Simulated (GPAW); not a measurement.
Planning a run of GPAW 26.7.0 on GaS (GaSe-type monolayer). The input:

```python
import json
import numpy as np
from gpaw.mpi import world
from gpaw import GPAW

calc = GPAW('gs.gpw').fixed_density(kpts={'size': (12, 12, 1), 'gamma': True},
    nbands=78,
    convergence={'bands': 67},
    txt='nscf.txt')
calc.write('full.gpw', mode='all')
res = {}
kpts = calc.get_ibz_k_points()
res['kpts'] = kpts
res['eigenvalues'] = [calc.get_eigenvalues(kpt=k) for k in range(len(kpts))]
res['n_electrons'] = calc.get_number_of_electrons()

if world.rank == 0:
    with open('result.json', 'w') as f:
        json.dump(res, f, default=lambda x: x.tolist())
```

```sh
mpirun -n 8 gpaw python run.py
```

The stored states that it reads are on a 12×12×1 mesh. The cell holds 4 atoms: 2 Ga and 2 S. Its edges and angles: a = 3.550 Å, b = 3.550 Å, c = 15.300 Å, α = 90.0°, β = 90.0°, γ = 120.0°. Vacuum lies along c.

Estimate wall time and host memory on 8 MPI ranks of Arm Neoverse V1, shared host.

It took 23 s; on shared hardware allow 12 s to 46 s. Peak host memory was 1.4 GiB.

[Paths, hosts, dates, memory and timing lines, banners, echoed tables and standing remarks are left out of the program output.]

[Logs are printed without paths, hosts, clocks, repeated set-up lines and the standing remarks that a program may print on its own settings, such as how far it seeks lower states.]

[Runs of the session that timed out or met a known fault of the program may be left out.]

[Hosts, paths, dates, database ids (printed as entryN), source tags and the programs' standing remarks are cut or masked in the printed files.]
